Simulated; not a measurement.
Entries from a set of simulations; values are calculated unless marked as measured.

```json
{"subject": "YC3 (built on the sites of a database entry of InC3): the cell at rest", "lattice_ang": [[3.4934, 0.0, -0.0], [0.0, 3.4934, 0.0], [-0.0, 0.0, 3.4934]], "atoms": [["Y", 1.0, 0.0, 0.0], ["C", 0.0, 0.5, 0.5], ["C", 0.5, 1.0, 0.5], ["C", 0.5, 0.5, 0.0]], "method": "DFT PBEsol, scalar-relativistic, plane waves, PAW", "program": "unnamed code", "settings_of_one_run": "cutoff 420 eV, 10×10×10 k-mesh, Methfessel-Paxton occupations, smearing width 0.15 eV", "cost": "4 runs, 3.8 s in all on 8 threads of Intel Xeon 6975P-C (Granite Rapids), shared host (the runs of this entry)", "notes": "The structure was built from a prototype and need not be the compound’s stable phase. The runs are without spin polarisation, although the cell has an odd electron count. The starting cell was built on a prototype and not taken from a measurement, so the phase need not exist.", "results": {"space_group_after_relaxation_within_0p01_a": "Pm-3m", "lattice_constant_a": "3.493 Å", "lattice_constant_b": "3.493 Å", "lattice_constant_c": "3.493 Å", "volume_per_atom": "10.7 Å³"}}
```

[Logs are printed without paths, hosts, clocks, repeated set-up lines and the standing remarks that a program may print on its own settings, such as how far it seeks lower states.]

[Hosts, paths, dates, database ids (printed as entryN), source tags and the programs' standing remarks are cut or masked in the printed files.]
